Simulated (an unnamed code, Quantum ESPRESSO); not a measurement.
# STM maps of 1T-GeBr2, 1 layer, part 2 of 4

Wanted: constant-height and constant-current maps of 1T-GeBr2, 1 layer.

Quantum ESPRESSO 7.5; plane-wave DFT, PBEsol, GBRV ultrasoft pseudopotentials; geometry and cross-check by the unnamed code with PAW datasets.

So far. Step 2 (Relaxation with the unnamed code): The relaxation lowers the energy by 1046 meV an atom.

## 3. Self-consistent run

Both faces are alike, so no dipole correction is needed.

Level of this step: plane-wave DFT, PBEsol, GBRV ultrasoft pseudopotentials (Quantum ESPRESSO 7.5).

scf.in reads:

```
&control
  prefix = 'scf'
  outdir = './out'
  pseudo_dir = './pseudo'
  calculation = 'scf'
  tprnfor = .true.
/
&system
  ibrav = 0
  nat = 3
  ntyp = 2
  ecutwfc = 40
  ecutrho = 200
  occupations = 'smearing'
  smearing = 'gaussian'
  degauss = 0.01
/
&electrons
  conv_thr = 1e-07
  mixing_beta = 0.4
  electron_maxstep = 120
  mixing_mode = 'local-TF'
/
ATOMIC_SPECIES
  Br  79.9040  br_pbesol_v1.4.uspp.F.UPF
  Ge  72.6300  ge_pbesol_v1.4.uspp.F.UPF
CELL_PARAMETERS angstrom
  3.28873999997573 0.00000000000000 0.00000000000000
  -1.64436999998787 2.84813238642102 0.00000000000000
  0.00000000000000 0.00000000000000 18.80309096350000
ATOMIC_POSITIONS crystal
  Br  0.666666666667 0.333333333333 0.394962323467
  Ge  0.000000000000 0.000000000000 0.500000000000
  Br  0.333333333333 0.666666666667 0.605037676533
K_POINTS automatic
  12 12 1 0 0 0
```

On the command line:

```console
> OMP_NUM_THREADS=1 mpirun -n 4 pw.x -nk 4 -in scf.in > scf.out
```

The program printed:

```text
Program PWSCF v.7.5 starts
[citation notice left out]

     Parallel version (MPI & OpenMP), running on       4 processor cores
     Number of MPI processes:                 4
     Threads/MPI process:                     1

     MPI processes distributed on     1 nodes
[...]
Current dimensions of program PWSCF are:
     Max number of different atomic species (ntypx) = 10
     Max number of k-points (npk) =  40000
     Max angular momentum in pseudopotentials (lmaxx) =  4
     Message from routine setup:
     using ibrav=0 with symmetry is DISCOURAGED, use correct ibrav instead

     K-points division:     npool     =       4
     Subspace diagonalization in iterative solution of the eigenvalue problem:
     a serial algorithm will be used

     G-vector sticks info
     --------------------
     sticks:   dense  smooth     PW     G-vecs:    dense   smooth      PW
     Sum         517     433    121                56547    40679    6775

     Using Slab Decomposition

     bravais-lattice index     =            0
     lattice parameter (alat)  =       6.2148  a.u.
     unit-cell volume          =    1188.5448 (a.u.)^3
     number of atoms/cell      =            3
     number of atomic types    =            2
     number of electrons       =        28.00
     number of Kohn-Sham states=           18
     kinetic-energy cutoff     =      40.0000  Ry
     charge density cutoff     =     200.0000  Ry
     scf convergence threshold =      1.0E-07
     mixing beta               =       0.4000
     number of iterations used =            8  local-TF  mixing
     Exchange-correlation= SLA  PW   PSX  PSC
                           (   1   4  10   8   0   0   0)

     celldm(1)=   6.214818  celldm(2)=   0.000000  celldm(3)=   0.000000
     celldm(4)=   0.000000  celldm(5)=   0.000000  celldm(6)=   0.000000

     crystal axes: (cart. coord. in units of alat)
               a(1) = (   1.000000   0.000000   0.000000 )
               a(2) = (  -0.500000   0.866025   0.000000 )
               a(3) = (   0.000000   0.000000   5.717415 )

     reciprocal axes: (cart. coord. in units 2 pi/alat)
               b(1) = (  1.000000  0.577350 -0.000000 )
               b(2) = (  0.000000  1.154701  0.000000 )
               b(3) = (  0.000000 -0.000000  0.174904 )

     PseudoPot. # 1 for Br read from file:
     ./pseudo/br_pbesol_v1.4.uspp.F.UPF
     Pseudo is Ultrasoft + core correction, Zval =  7.0
     Generated by new atomic code, or converted to UPF format
     Using radial grid of  879 points,  6 beta functions with:
                l(1) =   0
                l(2) =   0
                l(3) =   1
                l(4) =   1
                l(5) =   2
                l(6) =   2
     Q(r) pseudized with  8 coefficients,  rinner =    1.200   1.200   1.200
                                                       1.200   1.200

     PseudoPot. # 2 for Ge read from file:
     ./pseudo/ge_pbesol_v1.4.uspp.F.UPF
     Pseudo is Ultrasoft + core correction, Zval = 14.0
     Generated by new atomic code, or converted to UPF format
     Using radial grid of  873 points,  6 beta functions with:
                l(1) =   0
                l(2) =   0
                l(3) =   1
                l(4) =   1
                l(5) =   2
                l(6) =   2
     Q(r) pseudized with  8 coefficients,  rinner =    1.400   1.400   1.400
                                                       1.400   1.400

     atomic species   valence    mass     pseudopotential
     Br                7.00    79.90400     Br( 1.00)
     Ge               14.00    72.63000     Ge( 1.00)

     12 Sym. Ops., with inversion, found

   Cartesian axes

     site n.     atom                  positions (alat units)
         1        Br     tau(   1) = (   0.5000000   0.2886751   2.2581635  )
         2        Ge     tau(   2) = (   0.0000000   0.0000000   2.8587074  )
         3        Br     tau(   3) = (  -0.0000000   0.5773503   3.4592514  )

     number of k points=    19  Gaussian smearing, width (Ry)=  0.0100
                       cart. coord. in units 2pi/alat
        k(    1) = (   0.0000000   0.0000000   0.0000000), wk =   0.0138889
        k(    2) = (   0.0000000   0.0962250   0.0000000), wk =   0.0833333
        k(    3) = (   0.0000000   0.1924501   0.0000000), wk =   0.0833333
        k(    4) = (   0.0000000   0.2886751   0.0000000), wk =   0.0833333
        k(    5) = (   0.0000000   0.3849002   0.0000000), wk =   0.0833333
        k(    6) = (   0.0000000   0.4811252   0.0000000), wk =   0.0833333
        k(    7) = (   0.0000000  -0.5773503   0.0000000), wk =   0.0416667
        k(    8) = (   0.0833333   0.1443376   0.0000000), wk =   0.0833333
        k(    9) = (   0.0833333   0.2405626   0.0000000), wk =   0.1666667
        k(   10) = (   0.0833333   0.3367877   0.0000000), wk =   0.1666667
[...]
k(   19) = (   0.3333333   0.5773503   0.0000000), wk =   0.0277778

     Dense  grid:    56547 G-vectors     FFT dimensions: (  27,  27, 160)

     Smooth grid:    40679 G-vectors     FFT dimensions: (  25,  25, 144)

     Initial potential from superposition of free atoms

     starting charge      27.9992, renormalised to      28.0000

     negative rho (up, down):  1.499E-04 0.000E+00
     Starting wfcs are   17 randomized atomic wfcs +    1 random wfcs

     Self-consistent Calculation

     iteration #  1     ecut=    40.00 Ry     beta= 0.40
     Davidson diagonalization with overlap
     ethr =  1.00E-02,  avg # of iterations =  5.6

     Threshold (ethr) on eigenvalues was too large:
     Diagonalizing with lowered threshold

     Davidson diagonalization with overlap
     ethr =  2.51E-04,  avg # of iterations =  7.1

     negative rho (up, down):  1.896E-06 0.000E+00

     total energy              =    -294.25221870 Ry
     estimated scf accuracy    <       0.05771742 Ry

     iteration #  2     ecut=    40.00 Ry     beta= 0.40
[...]
negative rho (up, down):  3.632E-07 0.000E+00

[...]
total energy              =    -294.24333491 Ry
     estimated scf accuracy    <       0.02602863 Ry

     iteration #  3     ecut=    40.00 Ry     beta= 0.40
[...]
total energy              =    -294.24668397 Ry
     estimated scf accuracy    <       0.00122087 Ry

     iteration #  4     ecut=    40.00 Ry     beta= 0.40
[...]
c_bands:  1 eigenvalues not converged
     c_bands:  1 eigenvalues not converged
[...]
total energy              =    -294.24754868 Ry
     estimated scf accuracy    <       0.00032731 Ry

     iteration #  5     ecut=    40.00 Ry     beta= 0.40
[...]
total energy              =    -294.24757681 Ry
     estimated scf accuracy    <       0.00006971 Ry

     iteration #  6     ecut=    40.00 Ry     beta= 0.40
[...]
total energy              =    -294.24759478 Ry
     estimated scf accuracy    <       0.00003472 Ry

     iteration #  7     ecut=    40.00 Ry     beta= 0.40
[...]
negative rho (up, down):  4.627E-08 0.000E+00

[...]
total energy              =    -294.24761116 Ry
     estimated scf accuracy    <       0.00002036 Ry

     iteration #  8     ecut=    40.00 Ry     beta= 0.40
[...]
negative rho (up, down):  7.465E-06 0.000E+00

[...]
total energy              =    -294.24761540 Ry
     estimated scf accuracy    <       0.00000806 Ry

     iteration #  9     ecut=    40.00 Ry     beta= 0.40
[...]
negative rho (up, down):  8.579E-05 0.000E+00

[...]
total energy              =    -294.24761585 Ry
     estimated scf accuracy    <       0.00000347 Ry

     iteration # 10     ecut=    40.00 Ry     beta= 0.40
[...]
negative rho (up, down):  6.554E-05 0.000E+00

[...]
total energy              =    -294.24761738 Ry
     estimated scf accuracy    <       0.00000057 Ry

     iteration # 11     ecut=    40.00 Ry     beta= 0.40
[...]
negative rho (up, down):  4.935E-05 0.000E+00

[...]
total energy              =    -294.24761754 Ry
     estimated scf accuracy    <       0.00000010 Ry

     iteration # 12     ecut=    40.00 Ry     beta= 0.40
[...]
negative rho (up, down):  5.328E-05 0.000E+00

[...]
End of self-consistent calculation

          k = 0.0000 0.0000 0.0000 (  5123 PWs)   bands (ev):

   -25.3960 -25.3960 -25.3747 -25.3563 -25.3563 -16.8947 -16.4136 -10.0736
    -5.1752  -1.4775  -1.0046  -1.0046  -0.9244  -0.9244   3.0279   4.3634
     4.4546   4.4546

          k = 0.0000 0.0962 0.0000 (  5105 PWs)   bands (ev):

   -25.3965 -25.3935 -25.3732 -25.3581 -25.3567 -16.8151 -16.3443  -9.9917
    -5.0983  -1.9780  -1.5273  -1.1798  -0.9834  -0.9435   3.3461   3.7365
     4.4025   4.5360

          k = 0.0000 0.1925 0.0000 (  5061 PWs)   bands (ev):

   -25.3982 -25.3866 -25.3687 -25.3627 -25.3576 -16.5853 -16.1466  -9.7588
    -4.8893  -3.1325  -2.6872  -1.5516  -1.2021  -0.9443   2.4409   3.8713
     4.2160   4.8691

          k = 0.0000 0.2887 0.0000 (  5071 PWs)   bands (ev):

   -25.4012 -25.3772 -25.3691 -25.3620 -25.3588 -16.2355 -15.8549  -9.4229
    -4.7131  -4.4301  -3.7468  -1.9720  -1.4971  -1.1829   1.3858   3.7431
     3.9162   5.3100

          k = 0.0000 0.3849 0.0000 (  5095 PWs)   bands (ev):

   -25.4046 -25.3751 -25.3681 -25.3597 -25.3552 -15.8271 -15.5347  -9.0949
    -5.6593  -4.9741  -3.9995  -2.3346  -1.7909  -1.7712   0.8422   3.1843
     3.6087   5.1181

          k = 0.0000 0.4811 0.0000 (  5073 PWs)   bands (ev):

   -25.4072 -25.3794 -25.3632 -25.3585 -25.3502 -15.4654 -15.2873  -8.9308
    -6.4257  -5.2813  -4.0626  -2.5742  -2.3002  -1.9589   0.6139   2.7326
     3.3893   4.6391

[...]
the Fermi energy is    -0.2585 ev

!    total energy              =    -294.24761756 Ry
     estimated scf accuracy    <       0.00000002 Ry
     smearing contrib. (-TS)   =      -0.00000000 Ry
     internal energy E=F+TS    =    -294.24761756 Ry

     The total energy is F=E-TS. E is the sum of the following terms:
     one-electron contribution =   -1051.01139071 Ry
     hartree contribution      =     537.81913318 Ry
     xc contribution           =     -97.03819748 Ry
     ewald contribution        =     315.98283745 Ry

     convergence has been achieved in  12 iterations

     negative rho (up, down):  5.328E-05 0.000E+00

     Forces acting on atoms (cartesian axes, Ry/au):

     atom    1 type  1   force =     0.00000000   -0.00000000    0.00978913
     atom    2 type  2   force =     0.00000000   -0.00000000    0.00000000
     atom    3 type  1   force =     0.00000000    0.00000000   -0.00978913

     Total force =     0.013844     Total SCF correction =     0.000068

[...]
=------------------------------------------------------------------------------=
   JOB DONE.
=------------------------------------------------------------------------------=
```

This step gave:

```
free energy  : -4003.4428 eV
Fermi energy : -0.2585 eV
```

## 4. Potential by pp.x

The electrostatic potential (plot_num = 11) is written and averaged over planes.

pot.in reads:

```
&inputpp
  prefix = 'scf'
  outdir = './out'
  filplot = 'pot.dat'
  plot_num = 11
/
```

On the command line:

```console
> OMP_NUM_THREADS=1 mpirun -n 4 pp.x -in pot.in > pot.out
```

The program printed:

```text
[banner, memory and clock lines left out]
Program POST-PROC v.7.5 starts

          URL

     ./out/scf.save/

     IMPORTANT: XC functional enforced from input :
     Exchange-correlation= PBESOL
                           (   1   4  10   8   0   0   0)
     Any further DFT definition will be discarded
     Please, verify this is what you really want

     negative rho (up, down):  5.328E-05 0.000E+00

     Calling punch_plot, plot_num =  11
     Writing data to file  pot.dat
     Message from routine chdens:
     namelist plot not found or invalid, exiting
```

This step gave:

```
slope of the potential above                                          : 5.98e-5 eV/Å
upper vacuum line continued to the top atoms, over the Fermi level    : 5.071 eV
slope of the potential below                                          : 6.23e-5 eV/Å
lower vacuum line continued to the bottom atoms, over the Fermi level : 5.071 eV
vacuum level at the upper face over a Fermi level inside the gap      : 5.071 eV
vacuum level at the lower face over a Fermi level inside the gap      : 5.071 eV
```

The potential energy, planar mean oscillates, so the rows of the table below give means over windows of 0.94 Å about each position, cut where the curve ends. Its maxima inside the range that stand out by 2 % of the span (Å: eV): 7.40: 8.71, 8.34: -1.06, 10.46: -1.06, 11.40: 8.71. Its minima: 6.82: -2.21, 7.99: -3.53, 9.40: -10.3, 10.81: -3.53, 11.99: -2.21.

Electrostatic potential energy of an electron; zero at the Fermi level, which the smearing puts inside the gap. The potential energy, planar mean by z; means over each step:

z (Å), potential energy, planar mean (eV) and a bar from the least value:
```
     0.47        5.1 ##############################
     1.41        5.1 ##############################
     2.35        5.1 ##############################
     3.29        5.1 ##############################
     4.23        5.1 ##############################
     5.17        5.0 ##############################
     6.11        3.8 ###########################
     7.05        2.6 ########################
     7.99       -0.1 #################
     8.93       -6.5 
     9.87       -6.6 
    10.81       -0.1 #################
    11.75        2.6 ########################
    12.69        3.8 ###########################
    13.63        5.0 ##############################
    14.57        5.1 ##############################
    15.51        5.1 ##############################
    16.45        5.1 ##############################
    17.39        5.1 ##############################
    18.33        5.1 ##############################
```

The vacuum is flat to 0.1 meV/Å, so its level is well defined. Inside the slab the curve depends on the local part of the pseudopotentials; only the vacuum level has a meaning of its own.

## 5. Non-self-consistent run on a denser mesh

An energy window needs more k-points and empty bands than the ground state, and tightly converged tails in the vacuum.

nscf.in, as its differences from the input of step 3:

```diff
@@ -1,7 +1,6 @@
 &control
-  prefix = 'scf'
+  prefix = 'nscf'
   outdir = './out'
   pseudo_dir = './pseudo'
-  calculation = 'scf'
-  tprnfor = .true.
+  calculation = 'nscf'
 /
@@ -16,5 +15,6 @@
   degauss = 0.01
+  nbnd = 21
 /
 &electrons
-  conv_thr = 1e-07
+  conv_thr = 1e-09
   mixing_beta = 0.4
@@ -22,2 +22,3 @@
   mixing_mode = 'local-TF'
+  diago_full_acc = .true.
 /
@@ -35,2 +36,2 @@
 K_POINTS automatic
-  12 12 1 0 0 0
+  24 24 1 0 0 0
```

On the command line:

```console
> cp -r out/scf.save out/nscf.save
> cp out/scf.xml out/nscf.xml
> OMP_NUM_THREADS=1 mpirun -n 4 pw.x -nk 1 -in nscf.in > nscf.out
```

The program printed:

```text
[banner, memory and clock lines left out]
Program PWSCF v.7.5 starts
[citation notice left out]

[...]
Message from routine setup:
[...]
bravais-lattice index     =            0
     lattice parameter (alat)  =       6.2148  a.u.
     unit-cell volume          =    1188.5448 (a.u.)^3
     number of atoms/cell      =            3
     number of atomic types    =            2
     number of electrons       =        28.00
     number of Kohn-Sham states=           21
     kinetic-energy cutoff     =      40.0000  Ry
     charge density cutoff     =     200.0000  Ry
     Exchange-correlation= SLA  PW   PSX  PSC
                           (   1   4  10   8   0   0   0)

[...]
PseudoPot. # 1 for Br read from file:
     ./pseudo/br_pbesol_v1.4.uspp.F.UPF
     Pseudo is Ultrasoft + core correction, Zval =  7.0
     Generated by new atomic code, or converted to UPF format
     Using radial grid of  879 points,  6 beta functions with:
                l(1) =   0
                l(2) =   0
                l(3) =   1
                l(4) =   1
                l(5) =   2
                l(6) =   2
     Q(r) pseudized with  8 coefficients,  rinner =    1.200   1.200   1.200
                                                       1.200   1.200

     PseudoPot. # 2 for Ge read from file:
     ./pseudo/ge_pbesol_v1.4.uspp.F.UPF
     Pseudo is Ultrasoft + core correction, Zval = 14.0
     Generated by new atomic code, or converted to UPF format
     Using radial grid of  873 points,  6 beta functions with:
                l(1) =   0
                l(2) =   0
                l(3) =   1
                l(4) =   1
                l(5) =   2
                l(6) =   2
     Q(r) pseudized with  8 coefficients,  rinner =    1.400   1.400   1.400
                                                       1.400   1.400

     atomic species   valence    mass     pseudopotential
     Br                7.00    79.90400     Br( 1.00)
     Ge               14.00    72.63000     Ge( 1.00)

     12 Sym. Ops., with inversion, found

[...]
number of k points=    61  Gaussian smearing, width (Ry)=  0.0100
[...]
Dense  grid:    56547 G-vectors     FFT dimensions: (  27,  27, 160)

     Smooth grid:    40679 G-vectors     FFT dimensions: (  25,  25, 144)

     The potential is recalculated from file :
     ./out/nscf.save/charge-density

     negative rho (up, down):  5.328E-05 0.000E+00
     Starting wfcs are   17 randomized atomic wfcs +    4 random wfcs

     Band Structure Calculation
     Davidson diagonalization with overlap
     c_bands:  1 eigenvalues not converged
     c_bands:  1 eigenvalues not converged
     c_bands:  1 eigenvalues not converged
     c_bands:  1 eigenvalues not converged
     c_bands:  1 eigenvalues not converged

     ethr =  3.57E-12,  avg # of iterations = 87.8

     End of band structure calculation

          k = 0.0000 0.0000 0.0000 (  5123 PWs)   bands (ev):

   -25.3949 -25.3949 -25.3736 -25.3552 -25.3552 -16.8954 -16.4146 -10.0735
    -5.1757  -1.4779  -1.0055  -1.0055  -0.9253  -0.9253   3.0278   4.3645
     4.4550   4.4550   4.7560   5.5007   6.5203

          k = 0.0000 0.0481 0.0000 (  5099 PWs)   bands (ev):

   -25.3950 -25.3942 -25.3732 -25.3556 -25.3553 -16.8754 -16.3971 -10.0529
    -5.1562  -1.6152  -1.1052  -1.0563  -0.9704  -0.9352   3.1280   4.1937
     4.4429   4.4540   4.7862   5.5519   6.6656

[...]
the Fermi energy is    -0.0637 ev
     (compare with:    -0.2585 eV, computed in scf)

[...]
```

Read from the output:

- Fermi energy: -0.0637 eV

(Part 2 of 4 ends here.)

[Logs are printed without paths, hosts, clocks, repeated set-up lines and the standing remarks that a program may print on its own settings, such as how far it seeks lower states.]

[Hosts, paths, dates, database ids (printed as entryN), source tags and the programs' standing remarks are cut or masked in the printed files.]

[Maps of the electrostatic potential energy from the unnamed code leave out the sawtooth potential of an applied field or a dipole correction, so their vacuum need not be flat; planar profiles and work functions include it.]
